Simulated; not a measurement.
**Quasiparticle gap of Te2W (2H monolayer)**

How far does one-shot GW move the PBEsol gap of Te2W (2H monolayer)?

Main program and level: unnamed code; PBEsol, then G0W0 on it, plane waves, PAW.

### 1. Set-up

The cell holds 3 atoms: 1 W and 2 Te. Cell: a = 3.450 Å, b = 3.450 Å, c = 30.500 Å, α = 90.0°, β = 90.0°, γ = 120.0°. Vacuum lies along c.

The structure was relaxed with PBEsol-D3(BJ). The runs that relaxed it are not among those shown. Spin-orbit coupling is left out unless a step names it. The default PAW set here is soft_2. Its files were made with PBE. The Coulomb interaction is cut off across the vacuum.

### 2. The PBEsol band structure

Levels along a band path, at the cheap level, show where the edges lie and whether the meshes to come will hold them.

This step: DFT, PBEsol, plane waves, PAW.

File input.yaml:

```yaml
crystal:
  lattice:
    - [3.4502284554, 0.0, 0.0]
    - [-1.7251142277, 2.9879854912, 0.0]
    - [0.0, 0.0, 30.5]
  atoms:
    - { symbol: W, position: [0.3333333333, 0.6666666667, 0.5] }
    - { symbol: Te, position: [0.6666666667, 0.3333333333, 0.5597793862] }
    - { symbol: Te, position: [0.6666666667, 0.3333333333, 0.4402206138] }
  periodic: [true, true, false]
kpoints:
  mp_grid: { grid: [6, 6, 1] }
  band_path:
    path:
      - [0, 0, 0]
      - [0.5, 0, 0]
      - [0.3333333333333, 0.3333333333333, 0]
      - [0, 0, 0]
    npoints: 10
hamiltonian:
  xc: pbesol
scf:
  occupations: { method: fermi_dirac, width: 0.02 }
  n_extra_bands: 5
output:
  eigenvalues: true
  write_density: true
  write_potential: true
  elf: true
  volumetric_format: npy
```

Run with:

```
> dft run input.yaml --threads 3 --pin off --max-ram 92160MiB --backend cuda --events-out ev --progress --plain --runs-dir out --devices 1 --max-vram 13GiB
```

Numbers of over 12 decimals in the logs are rounded to 6 here.

Output:

```text
scf.n_extra_bands = 5 over 23 filled bands (N_el = 46.0): the run solves 28 bands
GPUs: using 1 of 1 available (devices: 1).
Engine: dft, x86_64-unknown-linux-gnu
Pseudopotentials: kind: paw
Pseudopotential: W, paw, valence charge 14, recommended cutoff 420 eV (normal), W.paw
Pseudopotential: Te, paw, valence charge 16, recommended cutoff 420 eV (normal), Te.paw
Functional definition: PBEsol
  exchange = pbesol_x
  correlation = pbesol_c
device memory: the entry about to start is reckoned to put 4.3 GiB on a device that reports 47.7 GiB free (of which the cap on the GPU budget leaves the run 13.0 GiB)
GPU FFT provider: cuFFT
GPU libraries: cuBLAS 13.8.2, cuFFT 12.4.0, cuSOLVER 12.3.4
Crystal: 3 atoms, lattice volume = 314.432 Å³
Basis set: ecut = 420 eV, 6089 PW (Γ)
Bands: 28, of which v1, the nominal top of the filled ones, is band 23 counted from 1 (22 counted from 0)
Symmetry: 12 space group operations
Space group: P-6m2 (ITA 187), of the structure as read, at distance tolerance 6.8e-5 Å
k-points: 7 of 36 (time reversal used)
Non-local potential: W, projectors of the file, l = 0: 3, l = 1: 2, l = 2: 2, l = 3: 1
Non-local potential: Te, projectors of the file, l = 0: 2, l = 1: 2, l = 2: 2, l = 3: 2
PAW form: soft (Blöchl's): semilocal exchange-correlation on the pseudo side does not see the compensation charge
PAW frozen core: W, regenerated for the run's functional, and the local potential with it (the file was generated under x = pbe(κ = 0.804, μ = 0.219515), c = pbe(β = 0.066725))
PAW frozen core: Te, regenerated for the run's functional, and the local potential with it (the file was generated under x = pbe(κ = 0.804, μ = 0.219515), c = pbe(β = 0.066725))
PAW one-centre angular grid: W, 590 points (default); XC on 64 Gauss nodes
PAW one-centre angular grid: Te, 590 points (default); XC on 64 Gauss nodes
Initial density: superposition of atomic densities (neutral atoms: chi_scale 0, normalization atom), corrected by the library's trained network
Initial wavefunctions: pseudopotential atomic-orbital guess
GPU buffer pool allocated for 124416 grid points (all kernels)
GPU transforms: local potential and band sums: pruned to the plane-wave sphere, on 24×24×216
Functional: x = pbesol(κ = 0.804, μ = 0.123457), c = pbesol(β = 0.046)
SCF iter   1: F=—  HF=-24059.759829 eV  |F-HF|=—  |Δ(HF+E_count)|=         —  Δρ=2.53e-3  dr2=1.75e-2  ethr=1.77e-3  ⟨swp⟩=16.6  Hψ=1505  notcnv=0
preconditioner: auto → Resta (q_TF=auto, 1.980 Å⁻¹)  ε∞=2.3  [insulator: Δε(μ)=1.347 eV  Ē_g=7.784 eV  σ=0.020 eV  W_gap=1.00  n_scr=18 (ndim 8)  ℏωp=8.9 eV  f_vac=0.745  D(μ)=0.00/eV (n_scr^D=0)  ε∞_Penn≈2.3  vacuum switching on, ρ_ref=4.4e-3 e/Å³]
SCF iter   2: F=—  HF=-24059.761639 eV  |F-HF|=—  |Δ(HF+E_count)|=   1.81e-3  Δρ=1.49e-3  dr2=8.48e-3  ethr=3.80e-5  ⟨swp⟩=4.6  Hψ=543  notcnv=0  defer=7
SCF iter   3: F=—  HF=-24059.763606 eV  |F-HF|=—  |Δ(HF+E_count)|=   1.97e-3  Δρ=1.03e-3  dr2=1.15e-2  ethr=1.84e-5  ⟨swp⟩=3.9  Hψ=410  notcnv=0  defer=7
SCF iter   4: F=—  HF=-24059.763037 eV  |F-HF|=—  |Δ(HF+E_count)|=   5.69e-4  Δρ=1.81e-4  dr2=1.12e-4  ethr=1.84e-5  ⟨swp⟩=2.9  Hψ=300  notcnv=0  defer=7
SCF iter   5: F=—  HF=-24059.762861 eV  |F-HF|=—  |Δ(HF+E_count)|=   1.76e-4  Δρ=5.64e-5  dr2=4.41e-5  ethr=2.42e-7  ⟨swp⟩=3.9  Hψ=456  notcnv=0  defer=7
SCF iter   6: F=—  HF=-24059.763287 eV  |F-HF|=—  |Δ(HF+E_count)|=   4.27e-4  Δρ=2.51e-5  dr2=6.48e-6  ethr=9.59e-8  ⟨swp⟩=3.7  Hψ=323  notcnv=0  defer=7
SCF iter   7: F=—  HF=-24059.763289 eV  |F-HF|=—  |Δ(HF+E_count)|=   2.12e-6  Δρ=6.71e-6  dr2=1.47e-7  ethr=1.41e-8  ⟨swp⟩=3.6  Hψ=382  notcnv=0  defer=7
SCF iter   8: F=-24059.763290 eV  HF=-24059.763290 eV  |F-HF|=8.28e-9  |Δ(HF+E_count)|=   2.59e-7  Δρ=1.66e-6  dr2=9.40e-9  ethr=2.17e-10  ⟨swp⟩=15.1  Hψ=908  notcnv=0
SCF 1 converged in 8 iterations: F = -24059.763290 eV  dr2 = 9.40e-9
  greatest PAW one-centre occupation: 1.000 electrons in one spin orbital (limit 2), on the W atom at site 0 (counted from 0), in its partial waves of l = 0
device memory: the entry about to start is reckoned to put 2.7 GiB on a device that reports 47.0 GiB free (of which the cap on the GPU budget leaves the run 13.0 GiB)
NSCF: frozen V_eff on 31 k-points, pencils in batches of 32, up to order 124
WARN: The output density's exchange-correlation potential varies sharply where the density is thin. Do not read a vacuum level from v_tot or v_xc, or from such a field of the output density. On a cell that repeats whose density bears no net charge and no dipole along the vacuum's axis use v_es (v_loc + v_h of the components); under efield.dipole_correction with no amplitude use v_es + v_field, which holds any externa [...]
SCF converged after 8 iterations
Free energy (F): -24059.763290 eV
Harris-Foulkes:  -24059.763290 eV  (|F-HF|=8.28e-9)
Internal energy: -24059.763290 eV  (E = F + TS)
E sigma→0 (E₀):  -24059.763290 eV
Fermi energy:    -4.066130 eV
--- Per-component energies (eV) ---
  E_band       = -1406.542458
  E_kinetic    = 816.489104
  E_local      = -110222.744632  (includes V_loc(G=0)·N_el)
  E_nonlocal   = -610.703041
  E_hartree    = 54974.582190
  E_xc         = -513.366074
  E_vxc        = -448.863898  (∫ρ·V_xc dr)
  E_paw        = -17607.000071  (= ΣΔE_a)
  E_vpaw       = -889.891944  (= ΣTr[D̂ρ^β])
  E_aug_tail   = -0.000432  (compensation charges beyond the density's cutoff)
  E_ewald      = 49102.008244
  E_core_change = 0.971423  (= ΣΔE_core)
  E_smearing   = -0.000000  (= −TS)
  E_closure    = 0.000000  (closes the sum)
  Σ components = -24059.763290   (vs F -24059.763290, Δ=0.00e0)
--- Band table (eV; the first three rows and the last of 7) ---
  k-point 0: bands = [... 19 lower, -6.4305, -5.4698, -5.4671, -5.4671, -1.2941 (-1.2941°), -1.2941 (-1.2941°), -1.0076, -1.0076, ... 1 higher]
  k-point 1: bands = [... 19 lower, -6.0706, -6.0056, -5.7495, -5.5057, -2.6436, -2.1911, -1.7475, -0.9330, ... 1 higher]
  k-point 2: bands = [... 19 lower, -6.8172, -6.5243, -5.9909, -5.3234, -3.0849, -2.5820, -1.7536, -0.5961, ... 1 higher]
  k-point 6: bands = [... 19 lower, -8.1287, -7.9198, -6.7115, -4.7129, -3.3569, -2.7494, -1.6105, -0.5224, ... 1 higher]
  ° read free of the cell's end (the report's vacuum.weakly_bound_levels)
```

Elapsed: 6.1 s, on 1 × NVIDIA H100 80GB HBM3 (shared by 6 runs) with 3 threads of AMD EPYC 7R13 (Zen 3), shared host; peak memory 1 GiB.

In the SCF lines HF is the Harris–Foulkes energy and dr2 the Hartree energy of the density residual, in eV; the loop may stop once dr2 is under the threshold and the program's other checks hold. Hψ counts applications of the Hamiltonian.

This step gave:

```yaml
filled_bands: 23
gap: 1.267 eV
valence_top_at: K
conduction_bottom_at: k = (0.200, 0.200, 0.000)
least_direct_gap: 1.356 eV
cell_height: 30.50 Å
thickness_between_outer_atoms: 3.647 Å
ionisation_potential_top_face: 4.713 eV
electron_affinity_top_face: 3.446 eV
```

The gap is indirect, with the least direct gap 0.09 eV higher.

Electronic bands along the path, in eV, zero at the top of the highest nominally filled band:

| point | band 20 | band 21 | band 22 | band 23 | band 24 | band 25 | band 26 | band 27 |
| --- | --- | --- | --- | --- | --- | --- | --- | --- |
| Γ | -1.72 | -0.76 | -0.75 | -0.75 | 3.42 | 3.42 | 3.71 | 3.71 |
| halfway | -1.73 | -1.50 | -1.03 | -0.98 | 1.58 | 2.46 | 2.57 | 4.00 |
| M | -2.44 | -1.97 | -1.06 | -0.29 | 2.03 | 2.18 | 3.14 | 3.52 |
| halfway | -3.00 | -2.49 | -1.93 | -0.30 | 1.85 | 2.56 | 2.63 | 3.65 |
| K | -3.42 | -3.21 | -2.00 | 0.00 | 1.36 | 1.96 | 3.10 | 4.19 |
| halfway | -2.75 | -1.73 | -1.07 | -0.57 | 1.32 | 2.15 | 2.29 | 3.89 |
| Γ | -1.72 | -0.76 | -0.75 | -0.75 | 3.42 | 3.42 | 3.71 | 3.71 |

Electrostatic potential energy in the ca plane at fractional y = 0.333, with atoms of Te within 0.2 Å of it. With pseudopotentials it is smooth inside the atoms' cores, unlike the true potential.

Ten even steps from '0' (-23 eV) to '9' (14 eV), each cell a mean:
```
66666666666666665410013444431001456666666666
66666666666666654117721455412771145666666666
66666666666666654069960355306996045666666666
66666666666666654049940455404994145666666666
66666666666666655202202444420220355666666666
66666666666666665431134433443113456666666666
66666666666666665555454322345455556666666666
66666666666666666555554311345555566666666666
66666666666666665543344322344334556666666666
```
Columns run along c (16.0 Å, from fractional 0.21 to 0.73 of the cell; values clipped at the 3rd and 97th percentile), rows up along a (3.5 Å). Atoms in or near the plane, at fractional coordinates: Te at (0.56, 0.67), Te at (0.44, 0.67).

ELF in the ca plane at fractional y = 0.333, with atoms of Te within 0.2 Å of it. It is the smooth field of the valence electrons, not physical close to the nuclei.

Values, 5 rows by 16 columns, each cell a mean:
```
0.00 0.00 0.00 0.00 0.11 0.60 0.62 0.37 0.42 0.36 0.40 0.55 0.68 0.17 0.01 0.00
0.00 0.00 0.00 0.01 0.22 0.77 0.47 0.11 0.36 0.33 0.16 0.34 0.80 0.31 0.02 0.00
0.00 0.00 0.00 0.00 0.12 0.62 0.62 0.35 0.42 0.37 0.38 0.54 0.69 0.18 0.01 0.00
0.00 0.00 0.00 0.00 0.01 0.13 0.36 0.43 0.26 0.24 0.43 0.38 0.17 0.02 0.00 0.00
0.00 0.00 0.00 0.00 0.01 0.11 0.33 0.42 0.25 0.23 0.41 0.36 0.15 0.01 0.00 0.00
```
Columns run along c (16.0 Å, from fractional 0.21 to 0.73 of the cell), rows up along a (3.5 Å). Atoms in or near the plane, at fractional coordinates: Te at (0.56, 0.67), Te at (0.44, 0.67).

(Part 1 of 2 ends here.)

[Paths, hosts, dates, memory and timing lines, banners, echoed tables and standing remarks are left out of the program output.]

[Logs are printed without paths, hosts, clocks, repeated set-up lines and the standing remarks that a program may print on its own settings, such as how far it seeks lower states.]

[Runs of the session that timed out or met a known fault of the program may be left out.]

[Cells called generated may have been cut or substituted from an entry of the Crystallography Open Database or the Materials Project.]

[Hosts, paths, dates, database ids (printed as entryN), source tags and the programs' standing remarks are cut or masked in the printed files.]
